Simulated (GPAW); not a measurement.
Computed results, one entry a study.

## Y2CS2 MXene monolayer: simulated STM images

The cell holds 5 atoms: 2 S, 2 Y and 1 C. Its edges and angles: a = 3.848 Å, b = 3.848 Å, c = 23.749 Å, α = 90.0°, β = 90.0°, γ = 120.0°. Vacuum lies along c.

```xyz
5
Lattice="3.8483 0.0000 0.0000 -1.9241 3.3327 0.0000 0.0000 0.0000 23.7487" Properties=species:S:1:pos:R:3
S     0.0000    2.2218    9.0000
Y     1.9241    1.1109   10.4124
C     0.0000    0.0000   11.8744
Y     0.0000    2.2218   13.3364
S     1.9241    1.1109   14.7487
```

```
method                              : GPAW, PAW setups; slab in vacuum (and 1 further level or step)
program                             : GPAW 26.7.0
settings of one run                 : mode pw, cutoff 500 eV, PBE, k mesh (9, 9), fermi-dirac smearing, smearing width 0.05 eV, nbands 160, dipole on, probe 6.8 Å, height 3.5 Å, vac 9 Å, STM (-1.5, 2) V
cost                                : 3 runs, 16 min in all on 1 thread of Intel Xeon Platinum 8488C (Sapphire Rapids), shared host (the runs of this entry)
notes                               : The layer’s cell and atoms come from the relaxation; spin-orbit coupling and temperature are left out.
work function, upper and lower face : 6.693 and 6.702 eV
dipole along the normal             : 6.5e-4 e Å
corrugation at -1.5 V               : 0.654 Å
corrugation at 2 V                  : 0.427 Å
```

The corrugation at constant current is largest at -1.5 V, where the tip height varies by 0.65 Å over the cell. Negative sample bias images filled states, positive bias empty ones. The images are of Tersoff-Hamann type: an s-wave tip, no tip-sample forces, heights closer than in a microscope.

[Logs are printed without paths, hosts, clocks, repeated set-up lines and the standing remarks that a program may print on its own settings, such as how far it seeks lower states.]

[Hosts, paths, dates, database ids (printed as entryN), source tags and the programs' standing remarks are cut or masked in the printed files.]
